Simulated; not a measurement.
## B on Rh(100): change of the work function

Wanted: Δφ(θ) for B/Rh(100), starting from the bridge site.

Main program and level: unnamed code; plane-wave DFT, RPBE, built-in PAW, in the first sound run; inputs show where later runs differ.

Report form: the programs' logs are mostly left out.

## (1) Starting point

The cell holds 4 atoms: 4 Rh. Cell: a = 2.687 Å, b = 2.687 Å, c = 23.700 Å, α = 90.0°, β = 90.0°, γ = 90.0°. Vacuum lies along c.

## (2) The clean slab

The bare slab comes first, as the zero from which every change is counted. The two lowest layers are held at bulk places and the upper ones relax. The dipole correction removes the false field that a one-sided slab makes across the periodic vacuum, so each face gets a flat vacuum level of its own.

The input, input.yaml:

```yaml
crystal:
  lattice:
    - [2.6870057685, 0.0, 0.0]
    - [0.0, 2.6870057685, 0.0]
    - [0.0, 0.0, 23.7]
  atoms:
    - { symbol: Rh, position: [0.5, 0.5, 0.3797468354] }
    - { symbol: Rh, position: [0.0, 0.0, 0.4599156118] }
    - { symbol: Rh, position: [0.5, 0.5, 0.5400843882] }
    - { symbol: Rh, position: [0.0, 0.0, 0.6202531646] }
kpoints:
  mp_grid: { grid: [11, 11, 1] }
hamiltonian:
  xc: rpbe
scf:
  occupations: { method: fermi_dirac, width: 0.1 }
  convergence: { dr2_threshold: 1.0e-08 }
efield:
  axis: 3
  dipole_correction: true
  ramp_position: 0.97
  ramp_width: 0.06
relax:
  f_tol: 0.02
  max_steps: 60
  constraints: [{ sites: [0, 1] }]
output:
  write_potential: true
  write_density: true
  volumetric_format: npy
```

Started as:

```
$ dft run input.yaml --threads 4 --pin off --max-ram 12288MiB --backend cpu --events-out ev --progress --plain --runs-dir out
```

Run time: 13 s. Hardware: 4 threads of Arm Neoverse V1, shared host; peak memory 0.48 GiB.

The steps of the relaxation:

```csv
step,energy less that of the first step (eV),largest force component (eV/Å)
1,0.0000,0.4257
2,-0.0111,0.1016
3,-0.0130,0.0188
```

Forces are held to the 8 operations that the run works with; a distortion that breaks them can't arise in this run.

The atoms that moved most (Å):

```csv
atom,dx,dy,dz,length
Rh3,0.000,0.000,0.061,0.061
Rh4,0.000,0.000,0.053,0.053
```

The relaxed structure:

```xyz
4
Lattice="2.6870 0.0000 0.0000 0.0000 2.6870 0.0000 0.0000 0.0000 23.7000" Properties=species:S:1:pos:R:3
Rh    1.3435    1.3435    9.0000
Rh    0.0000    0.0000   10.9000
Rh    1.3435    1.3435   12.8610
Rh    0.0000    0.0000   14.7528
```

This step gave:

| Item | Value |
| --- | --- |
| energy at zero smearing | -25639.4959 eV |
| work function, upper face | 4.902 eV |
| dipole along the normal | 4.38e-5 e·Å |

Running mean over 1.9 Å of the planar mean; the ramp of the sawtooth is left out. Table of electron's electrostatic potential energy less the Fermi level by z:

```csv
z (Å),electron's electrostatic potential energy less the Fermi level (eV)
3.0,4.90
3.5,4.90
4.0,4.90
4.5,4.90
5.0,4.90
5.5,4.89
6.0,4.85
6.5,4.71
7.0,4.21
7.5,2.05
8.0,-3.71
8.5,-9.89
9.0,-12.5
9.5,-12.9
10.0,-13.0
10.5,-13.1
11.0,-13.1
11.5,-12.6
12.0,-12.4
12.5,-12.9
13.0,-13.2
13.5,-13.2
14.0,-13.1
14.5,-12.8
15.0,-11.7
15.5,-7.13
16.0,-0.457
16.5,3.51
17.0,4.54
17.5,4.80
18.0,4.87
18.5,4.89
19.0,4.90
19.5,4.90
20.0,4.90
20.5,4.90
```

The relaxation took 3 steps and lowered the energy by 0.013 eV; the largest force on the free atoms ends at 0.019 eV/Å.

The work function of the upper face is 4.90 eV.

## (3) Adsorbate added, k-mesh 4×4×1, coverage 0.111 ML

System of this step: BRh36 (B/Rh(100)). The cell holds 37 atoms: 36 Rh and 1 B. Cell: a = 8.061 Å, b = 8.061 Å, c = 25.570 Å, α = 90.0°, β = 90.0°, γ = 90.0°. Vacuum lies along c.

The clean slab as it ended is repeated in the plane and the adsorbate is set on one face; the cell's size fixes the coverage, and the k-mesh shrinks with it to keep the sampling density about even. Adsorbate and upper layers relax, since the dipole depends on the height.

The input, input.yaml:

```yaml
crystal:
  lattice:
    - [8.0610173055, 0.0, 0.0]
    - [0.0, 8.0610173055, 0.0]
    - [0.0, 0.0, 25.5700982529]
  atoms:
    - { symbol: Rh, position: [0.1666666667, 0.1666666667, 0.3519736182] }
    - { symbol: Rh, position: [0.0, 0.0, 0.4262791599] }
    - { symbol: Rh, position: [0.1666666667, 0.1666666667, 0.5029707461] }
    - { symbol: Rh, position: [0.0, 0.0, 0.5769548638] }
    - { symbol: Rh, position: [0.1666666667, 0.5, 0.3519736182] }
    - { symbol: Rh, position: [0.0, 0.3333333333, 0.4262791599] }
    - { symbol: Rh, position: [0.1666666667, 0.5, 0.5029707461] }
    - { symbol: Rh, position: [0.0, 0.3333333333, 0.5769548638] }
[... 25 atom lines left out ...]
    - { symbol: Rh, position: [0.6666666667, 0.6666666667, 0.4262791599] }
    - { symbol: Rh, position: [0.8333333333, 0.8333333333, 0.5029707461] }
    - { symbol: Rh, position: [0.6666666667, 0.6666666667, 0.5769548638] }
    - { symbol: B, position: [0.1666666667, 0.0, 0.6480263818] }
kpoints:
  mp_grid: { grid: [4, 4, 1] }
hamiltonian:
  xc: rpbe
scf:
  occupations: { method: fermi_dirac, width: 0.1 }
  convergence: { dr2_threshold: 1.0e-08 }
efield:
  axis: 3
  dipole_correction: true
  ramp_position: 0.97
  ramp_width: 0.06
relax:
  f_tol: 0.02
  max_steps: 60
  constraints:
    - { sites: [0, 1, 4, 5, 8, 9, 12, 13, 16, 17, 20, 21, 24, 25, 28, 29, 32, 33] }
output:
  bader: true
  write_potential: true
  write_density: true
  volumetric_format: npy
```

It took 30 min on 4 threads; peak memory 9.2 GiB.

Relaxation path:

```csv
step,energy less that of the first step (eV),largest force component (eV/Å)
1,0.0000,3.2574
2,-0.7929,2.2118
3,-0.9795,1.3454
4,-1.0373,1.4903
5,-1.1153,0.0923
6,-1.1163,0.0073
```

The run keeps the 4 symmetry operations that it works with, so distortions that break them were not tested.

The atoms that moved most (Å):

```csv
atom,dx,dy,dz,length
B37,0.000,0.000,-0.462,0.462
Rh4,-0.090,0.000,0.103,0.137
Rh16,0.090,0.000,0.103,0.137
Rh19,-0.009,0.000,0.007,0.011
Rh31,0.009,0.000,0.007,0.011
Rh11,0.000,0.001,0.011,0.011
Rh3,0.000,-0.001,0.011,0.011
Rh15,0.000,0.001,-0.011,0.011
```

Final coordinates:

```cif
data_structure
_symmetry_space_group_name_H-M 'P 1'
_symmetry_Int_Tables_number 1
_cell_length_a 8.0610
_cell_length_b 8.0610
_cell_length_c 25.5701
_cell_angle_alpha 90.000
_cell_angle_beta 90.000
_cell_angle_gamma 90.000
_cell_volume 1661.54
loop_
_atom_site_label
_atom_site_type_symbol
_atom_site_fract_x
_atom_site_fract_y
_atom_site_fract_z
_atom_site_occupancy
Rh1 Rh 0.16667 0.16667 0.35197 1
Rh2 Rh 0.00000 0.00000 0.42628 1
Rh3 Rh 0.16667 0.16650 0.50341 1
Rh4 Rh 0.98883 0.00000 0.58098 1
Rh5 Rh 0.16667 0.50000 0.35197 1
Rh6 Rh 0.00000 0.33333 0.42628 1
Rh7 Rh 0.16667 0.50000 0.50299 1
Rh8 Rh 0.99997 0.33424 0.57713 1
Rh9 Rh 0.16667 0.83333 0.35197 1
Rh10 Rh 0.00000 0.66667 0.42628 1
Rh11 Rh 0.16667 0.83350 0.50341 1
Rh12 Rh 0.99997 0.66576 0.57713 1
Rh13 Rh 0.50000 0.16667 0.35197 1
Rh14 Rh 0.33333 0.00000 0.42628 1
Rh15 Rh 0.50006 0.16673 0.50254 1
Rh16 Rh 0.34451 0.00000 0.58098 1
Rh17 Rh 0.50000 0.50000 0.35197 1
Rh18 Rh 0.33333 0.33333 0.42628 1
Rh19 Rh 0.49892 0.50000 0.50326 1
Rh20 Rh 0.33336 0.33424 0.57713 1
Rh21 Rh 0.50000 0.83333 0.35197 1
Rh22 Rh 0.33333 0.66667 0.42628 1
Rh23 Rh 0.50006 0.83327 0.50254 1
Rh24 Rh 0.33336 0.66576 0.57713 1
Rh25 Rh 0.83333 0.16667 0.35197 1
Rh26 Rh 0.66667 0.00000 0.42628 1
Rh27 Rh 0.83327 0.16673 0.50254 1
Rh28 Rh 0.66667 0.00000 0.57716 1
Rh29 Rh 0.83333 0.50000 0.35197 1
Rh30 Rh 0.66667 0.33333 0.42628 1
Rh31 Rh 0.83441 0.50000 0.50326 1
Rh32 Rh 0.66667 0.33325 0.57654 1
Rh33 Rh 0.83333 0.83333 0.35197 1
Rh34 Rh 0.66667 0.66667 0.42628 1
Rh35 Rh 0.83327 0.83327 0.50254 1
Rh36 Rh 0.66667 0.66675 0.57654 1
B37 B 0.16667 0.00000 0.62995 1
```

Numbers from this step:

| Quantity | Value |
| --- | --- |
| energy at zero smearing | -230911.8348 eV |
| work function, upper face | 5.055 eV |
| work function, lower face | 4.904 eV |
| dipole along the normal | -0.05410 e·Å |
| step between the vacuum levels | 0.1507 eV |

Running mean over 1.9 Å of the planar mean; the ramp of the sawtooth is left out. Electron's electrostatic potential energy less the Fermi level against z:

z (Å), electron's electrostatic potential energy less the Fermi level (eV) and a bar from the least value:
```
        3        4.9 ##############################
        4        4.9 ##############################
        5        4.9 ##############################
        6        4.9 ##############################
        7        4.2 #############################
        8       -3.7 ###############
        9      -12.5 #
       10      -13.0 
       11      -13.0 
       12      -12.4 #
       13      -13.1 
       14      -12.8 
       15      -12.0 ##
       16       -1.4 ###################
       17        4.2 #############################
       18        5.0 ##############################
       19        5.1 ##############################
       20        5.1 ##############################
       21        5.1 ##############################
       22        5.1 ##############################
```

The relaxation took 6 steps and lowered the energy by 1.1 eV; the largest force on the free atoms ends at 0.0073 eV/Å.

The covered face has 5.06 eV, +0.15 eV against the clean one; the bare back face has moved by +0.00 eV, a measure of how thin the slab is.

## (4) The covered slab, k-mesh 6×6×1, coverage 0.25 ML

System of this step: BRh16 (B/Rh(100)). The cell holds 17 atoms: 16 Rh and 1 B. Cell: a = 5.374 Å, b = 5.374 Å, c = 25.570 Å, α = 90.0°, β = 90.0°, γ = 90.0°. Vacuum lies along c.

Another coverage, to see how the dipoles act on each other as their distance changes.

The input, input.yaml:

```yaml
crystal:
  lattice:
    - [5.374011537, 0.0, 0.0]
    - [0.0, 5.374011537, 0.0]
    - [0.0, 0.0, 25.5700982529]
  atoms:
    - { symbol: Rh, position: [0.25, 0.25, 0.3519736182] }
    - { symbol: Rh, position: [0.0, 0.0, 0.4262791599] }
    - { symbol: Rh, position: [0.25, 0.25, 0.5029707461] }
    - { symbol: Rh, position: [0.0, 0.0, 0.5769548638] }
    - { symbol: Rh, position: [0.25, 0.75, 0.3519736182] }
    - { symbol: Rh, position: [0.0, 0.5, 0.4262791599] }
    - { symbol: Rh, position: [0.25, 0.75, 0.5029707461] }
    - { symbol: Rh, position: [0.0, 0.5, 0.5769548638] }
    - { symbol: Rh, position: [0.75, 0.25, 0.3519736182] }
    - { symbol: Rh, position: [0.5, 0.0, 0.4262791599] }
    - { symbol: Rh, position: [0.75, 0.25, 0.5029707461] }
    - { symbol: Rh, position: [0.5, 0.0, 0.5769548638] }
    - { symbol: Rh, position: [0.75, 0.75, 0.3519736182] }
    - { symbol: Rh, position: [0.5, 0.5, 0.4262791599] }
    - { symbol: Rh, position: [0.75, 0.75, 0.5029707461] }
    - { symbol: Rh, position: [0.5, 0.5, 0.5769548638] }
    - { symbol: B, position: [0.25, 0.0, 0.6480263818] }
kpoints:
  mp_grid: { grid: [6, 6, 1] }
hamiltonian:
  xc: rpbe
scf:
  occupations: { method: fermi_dirac, width: 0.1 }
  convergence: { dr2_threshold: 1.0e-08 }
efield:
  axis: 3
  dipole_correction: true
  ramp_position: 0.97
  ramp_width: 0.06
relax:
  f_tol: 0.02
  max_steps: 60
  constraints: [{ sites: [0, 1, 4, 5, 8, 9, 12, 13] }]
output:
  bader: true
  dos: { projected: true, e_range: [-8, 4] }
  write_potential: true
  write_density: true
  volumetric_format: npy
  elf: true
```

Elapsed: 7.4 min, on 4 threads; peak memory 3.5 GiB.

The steps of the relaxation:

```csv
step,energy less that of the first step (eV),largest force component (eV/Å)
1,0.0000,3.2654
2,-0.7743,2.1912
3,-1.0031,1.2082
4,-1.0514,0.7789
5,-1.0755,0.0282
6,-1.0756,0.0051
```

The run keeps the 4 symmetry operations that it works with, so distortions that break them were not tested.

The atoms that moved most (Å):

```csv
atom,dx,dy,dz,length
B17,0.000,0.000,-0.447,0.447
Rh4,-0.065,0.000,0.086,0.107
Rh12,0.065,0.000,0.086,0.107
Rh11,0.000,0.019,-0.007,0.020
Rh15,0.000,-0.019,-0.007,0.020
Rh16,-0.007,0.000,0.014,0.016
Rh8,0.007,0.000,0.014,0.016
Rh7,0.000,-0.007,0.002,0.008
```

Final coordinates:

```
Rh B
1.0
     5.37401    0.00000    0.00000
     0.00000    5.37401    0.00000
     0.00000    0.00000   25.57010
Rh B
16 1
Direct
  0.25000 0.25000 0.35197
  0.00000 0.00000 0.42628
  0.25000 0.25139 0.50304
  0.98799 0.00000 0.58032
  0.25000 0.75000 0.35197
  0.00000 0.50000 0.42628
  0.25000 0.74861 0.50304
  0.00129 0.50000 0.57751
  0.75000 0.25000 0.35197
  0.50000 0.00000 0.42628
  0.75000 0.25349 0.50269
  0.51201 0.00000 0.58032
  0.75000 0.75000 0.35197
  0.50000 0.50000 0.42628
  0.75000 0.74651 0.50269
  0.49871 0.50000 0.57751
  0.25000 0.00000 0.63054
```

Numbers from this step:

```yaml
energy_at_zero_smearing: -102714.4091 eV
work_function_upper_face: 5.232 eV
work_function_lower_face: 4.903 eV
dipole_along_the_normal: -0.05252 e·Å
step_between_the_vacuum_levels: 0.3291 eV
```

The density of states has structure finer than the step of the table below, so its rows give means over 0.25 eV, whole bins alone (the curve runs from -8 to 1.98 eV). Peaks (eV: height): -3.910: 47.9, -3.100: 34.1, -2.530: 45.9, -2.290: 39.5, -2.170: 39.0, -1.590: 41.2, 0.570: 49.5.

Table of density of states by energy, zero at the Fermi level; means over each step:

```csv
energy (eV),density of states (states/eV a cell)
-7.75,0
-7.50,0.954
-7.25,2.65
-7.00,1.96
-6.75,3.17
-6.50,1.38
-6.25,1.58
-6.00,1.81
-5.75,2.84
-5.50,10.2
-5.25,21.5
-5.00,25.9
-4.75,24.7
-4.50,24.2
-4.25,24.6
-4.00,28.6
-3.75,21.7
-3.50,20.8
-3.25,23.0
-3.00,22.1
-2.75,26.1
-2.50,37.5
-2.25,29.6
-2.00,22.9
-1.75,21.5
-1.50,33.5
-1.25,25.4
-1.00,26.4
-0.75,29.9
-0.50,27.4
-0.25,28.3
0.00,30.6
0.25,25.7
0.50,31.3
0.75,15.9
1.00,7.93
1.25,6.94
1.50,5.54
1.75,5.84
```

Projected DOS per atom over height of the atomic layer and energy from the Fermi level. Layers: Rh4 Rh4 Rh4 Rh4 B from below.

Ten even steps from '_' (0.00 states/eV) to '@' (2.44 states/eV), each cell a mean:
```
........--
........::
------::..
######++..
@@##**##..
@@++++##..
##++**##::
@@++**%%..
##--==##::
@@%%##%%..
********::
==++++**::
++==++**..
********..
==##**++..
--@@@@::__
__====..__
__________
__________
______..==
______..::
__________
```
Columns: height of the atomic layer (Å) from 9 to 16.1 (not evenly spaced); rows upwards: energy from the Fermi level (eV) from -7.96 to 1.95.

ELF in the ca plane at fractional y = 0.000, with atoms of Rh and B within 0.2 Å of it. It is the smooth field of the valence electrons, not physical close to the nuclei.

Values, 8 rows by 16 columns, each cell a mean:
```
0.16 0.22 0.27 0.65 0.35 0.21 0.26 0.69 0.35 0.23 0.09 0.01 0.00 0.00 0.00 0.00
0.20 0.26 0.25 0.27 0.25 0.26 0.24 0.30 0.23 0.08 0.01 0.00 0.00 0.00 0.00 0.00
0.19 0.25 0.24 0.34 0.25 0.25 0.23 0.39 0.24 0.10 0.02 0.00 0.00 0.00 0.00 0.00
0.16 0.21 0.29 0.73 0.39 0.20 0.29 0.75 0.40 0.36 0.16 0.01 0.00 0.00 0.00 0.00
0.16 0.22 0.27 0.65 0.35 0.21 0.28 0.62 0.55 0.80 0.45 0.06 0.00 0.00 0.00 0.00
0.20 0.26 0.24 0.27 0.25 0.25 0.24 0.29 0.42 0.68 0.60 0.10 0.00 0.00 0.00 0.00
0.19 0.25 0.24 0.35 0.26 0.24 0.24 0.33 0.52 0.76 0.58 0.09 0.00 0.00 0.00 0.00
0.16 0.22 0.29 0.73 0.39 0.20 0.31 0.71 0.50 0.71 0.37 0.04 0.00 0.00 0.00 0.00
```
Columns run along c (16.0 Å, from fractional 0.29 to 0.92 of the cell), rows up along a (5.4 Å). Atoms in or near the plane, at fractional coordinates: Rh at (0.43, 0.00), Rh at (0.58, 0.99), Rh at (0.43, 0.50), Rh at (0.58, 0.51), B at (0.63, 0.25).

Valence density in the ca plane at fractional y = 0.000, with atoms of Rh and B within 0.2 Å of it. It is the smooth field of the valence electrons, not physical close to the nuclei.

Ten steps, logarithmic in the rise over the least value, from '0' (0 e/Å³) to '9' (13 e/Å³), each cell a mean:
```
00111124799742111258997410000000000000000000
00112223577532222236775210000000000000000000
00122222333222222223442100000000000000000000
01122222233222222222332100000000000000000000
00122222455322222235654210000000000000000000
00111224788632212247886310000000000000000000
00011125899842111258997421000000000000000000
00111124799742111258986422100000000000000000
00112223577532222235665433100000000000000000
00122222333222222222334433210000000000000000
01122222233222222222234333210000000000000000
00122222455322222223444433210000000000000000
00111224688632212246876432100000000000000000
00011125899842111258997421000000000000000000
```
Columns run along c (16.0 Å, from fractional 0.29 to 0.92 of the cell), rows up along a (5.4 Å). Atoms in or near the plane, at fractional coordinates: Rh at (0.43, 0.00), Rh at (0.58, 0.99), Rh at (0.43, 0.50), Rh at (0.58, 0.51), B at (0.63, 0.25).

Electrostatic potential energy in the ca plane at fractional y = 0.000, with atoms of Rh and B within 0.2 Å of it. With pseudopotentials it is smooth inside the atoms' cores, unlike the true potential.

Values in eV, 8 rows by 16 columns, each cell a mean:
```
  8   6  -4 -59 -15   5  -8 -64 -13   8   9   8   8   8   8   8
  7   3   3  -5   3   3   3  -9   4   8   9   8   8   8   8   8
  7   4   2 -16   0   4   1 -22   1   8   9   8   8   8   8   8
  8   7  -7 -70 -21   6 -11 -73 -18   8   8   8   8   8   8   8
  8   6  -4 -59 -15   5  -4 -55 -14   4   8   8   8   8   8   8
  7   3   3  -4   3   3   4  -2 -34 -16   7   8   8   8   8   8
  7   4   2 -17  -1   4   3 -13 -25  -9   8   8   8   8   8   8
  8   7  -7 -69 -21   6  -8 -68 -17   6   8   8   8   8   8   8
```
Columns run along c (16.0 Å, from fractional 0.29 to 0.92 of the cell; values clipped at the 3rd and 97th percentile), rows up along a (5.4 Å). Atoms in or near the plane, at fractional coordinates: Rh at (0.43, 0.00), Rh at (0.58, 0.99), Rh at (0.43, 0.50), Rh at (0.58, 0.51), B at (0.63, 0.25).

The relaxation took 6 steps and lowered the energy by 1.1 eV; the largest force on the free atoms ends at 0.0051 eV/Å.

By hand: a sheet of dipoles makes a step −p/(ε₀A) in the electron's potential. With e/ε₀ = 180.95 V·Å, p = -0.05252 e·Å and A = 28.88 Å², that is −180.95 × (-0.05252) / 28.88 = +0.329 eV, and the two vacuum levels of the run differ by +0.329 eV.

The covered face has 5.23 eV, +0.33 eV against the clean one; the bare back face has moved by -0.00 eV, a measure of how thin the slab is.

## (5) Adsorbate added, k-mesh 6×6×1, coverage 0.5 ML

System of this step: BRh8 (B/Rh(100)). The cell holds 18 atoms: 16 Rh and 2 B. Its edges and angles: a = 5.374 Å, b = 5.374 Å, c = 25.570 Å, α = 90.0°, β = 90.0°, γ = 90.0°. Vacuum lies along c.

Changes to input.yaml since step 4:

```diff
@@ -23,2 +23,3 @@
     - { symbol: B, position: [0.25, 0.0, 0.6480263818] }
+    - { symbol: B, position: [0.75, 0.5, 0.6480263818] }
 kpoints:
@@ -45,2 +46 @@
   volumetric_format: npy
-  elf: true
```

Elapsed: 7.2 min, on 4 threads; peak memory 3.5 GiB; 28 min of CPU time.

Step by step:

```csv
step,energy less that of the first step (eV),largest force component (eV/Å)
1,0.0000,3.0666
2,-1.5174,2.0683
3,-2.0296,0.9414
4,-2.1213,0.1518
5,-2.1326,0.0570
6,-2.1337,0.0049
```

The run keeps the 8 symmetry operations that it works with, so distortions that break them were not tested.

The atoms that moved most (Å):

```csv
atom,dx,dy,dz,length
B18,0.000,0.000,-0.452,0.452
B17,0.000,0.000,-0.452,0.452
Rh12,0.080,0.000,0.105,0.131
Rh4,-0.080,0.000,0.105,0.131
Rh16,-0.080,0.000,0.105,0.131
Rh8,0.080,0.000,0.105,0.131
Rh15,0.000,-0.011,-0.013,0.017
Rh11,0.000,0.011,-0.013,0.017
```

The relaxed structure:

```xyz
18
Lattice="5.3740 0.0000 0.0000 0.0000 5.3740 0.0000 0.0000 0.0000 25.5701" Properties=species:S:1:pos:R:3
Rh    1.3435    1.3435    9.0000
Rh    0.0000    0.0000   10.9000
Rh    1.3435    1.3326   12.8482
Rh   -0.0796    0.0000   14.8573
Rh    1.3435    4.0305    9.0000
Rh    0.0000    2.6870   10.9000
Rh    1.3435    4.0414   12.8482
Rh    0.0796    2.6870   14.8573
Rh    4.0305    1.3435    9.0000
Rh    2.6870    0.0000   10.9000
Rh    4.0305    1.3544   12.8482
Rh    2.7666    0.0000   14.8573
Rh    4.0305    4.0305    9.0000
Rh    2.6870    2.6870   10.9000
Rh    4.0305    4.0196   12.8482
Rh    2.6074    2.6870   14.8573
B     1.3435    0.0000   16.1180
B     4.0305    2.6870   16.1180
```

The density of states has structure finer than the step of the table below, so its rows give means over 0.5 eV, whole bins alone (the curve runs from -8 to 1.98 eV). Peaks (eV: height): -4.30: 38.1, -3.67: 36.5, -3.25: 41.0, -2.83: 35.8, -2.38: 44.8, -2.23: 36.7, 0.45: 36.0.

Density of states against energy, zero at the Fermi level; means over each step:

```csv
energy (eV),density of states (states/eV a cell)
-7.5,2.05
-7.0,5.00
-6.5,1.93
-6.0,1.76
-5.5,10.1
-5.0,25.6
-4.5,25.2
-4.0,25.4
-3.5,23.3
-3.0,24.8
-2.5,33.7
-2.0,23.9
-1.5,26.6
-1.0,28.0
-0.5,27.8
0.0,27.2
0.5,26.0
1.0,8.10
1.5,8.33
```

The relaxation took 6 steps and lowered the energy by 2.1 eV; the largest force on the free atoms ends at 0.0049 eV/Å.

The covered face has 5.18 eV, +0.28 eV against the clean one; the bare back face has moved by -0.03 eV, a measure of how thin the slab is.

(Part 1 of 2 ends here.)

[Logs are printed without paths, hosts, clocks, repeated set-up lines and the standing remarks that a program may print on its own settings, such as how far it seeks lower states.]

[Hosts, paths, dates, database ids (printed as entryN), source tags and the programs' standing remarks are cut or masked in the printed files.]

[Maps of the electrostatic potential energy from the program leave out the sawtooth potential of an applied field or a dipole correction, so their vacuum need not be flat; planar profiles and work functions include it.]

[The density of states shown here was stored with 400 of the rows of the run's finer table, so its peaks can read low, often by over a quarter, or be missed, and its means over a window can be off by a tenth or more.]
